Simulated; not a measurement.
Records of electronic-structure calculations.

## I(V) of Ag(100) + 3 layers Fe(100) / 5.0 Å vacuum / Ag(100)

The cell holds 27 atoms: 24 Ag and 3 Fe. Its edges and angles: a = 2.889 Å, b = 2.889 Å, c = 68.496 Å, α = 90.0°, β = 90.0°, γ = 90.0°. It derives from Ag and Fe. Regions: left lead, 15 atoms (12 Ag and 3 Fe); right lead, 12 atoms (12 Ag). Vacuum lies along c.

```
method                    : plane-wave DFT, PBE, PAW files, collinear spin; density and current solved under bias between two reservoirs (Landauer), atoms on ideal sites (and 1 further level or step)
program                   : unnamed code
settings of one run       : cutoff 420 eV, 7×7×1 k-mesh, Fermi-Dirac occupations, smearing width 0.1 eV, lead face Ag(100), overlayer Fe(100), overlayer layers 3, gap 5 A, plane to plane, starting moments on Fe, summing to 9 μB
cost                      : 1 run, 36 min in all on 4 threads of Arm Neoverse V2, shared host (the runs of this entry)
notes                     : The run is spin-polarised, with a total moment of 8.30 μB a cell (absolute 8.73). The program’s warnings: xc potential rough in thin density. One magnetic start was tried, and the two spins conduct in parallel without mixing.
conductance at 0 V        : 7.3e13 S/m²
current density at -1 V   : -7.27e13 A/m²
current density at -0.5 V : -3.68e13 A/m²
current density at 0.5 V  : 3.08e13 A/m²
current density at 1 V    : 5.95e13 A/m²
voltage drop at 1 V       : 0.939 V
```

The junction passes 6.0e13 A/m² at 1 V and has a conductance of 7.3e13 S/m² at 0 V. With 0.079 G0 per surface cell the junction lies between tunnelling and contact.

[Logs are printed without paths, hosts, clocks, repeated set-up lines and the standing remarks that a program may print on its own settings, such as how far it seeks lower states.]

[Hosts, paths, dates, database ids (printed as entryN), source tags and the programs' standing remarks are cut or masked in the printed files.]
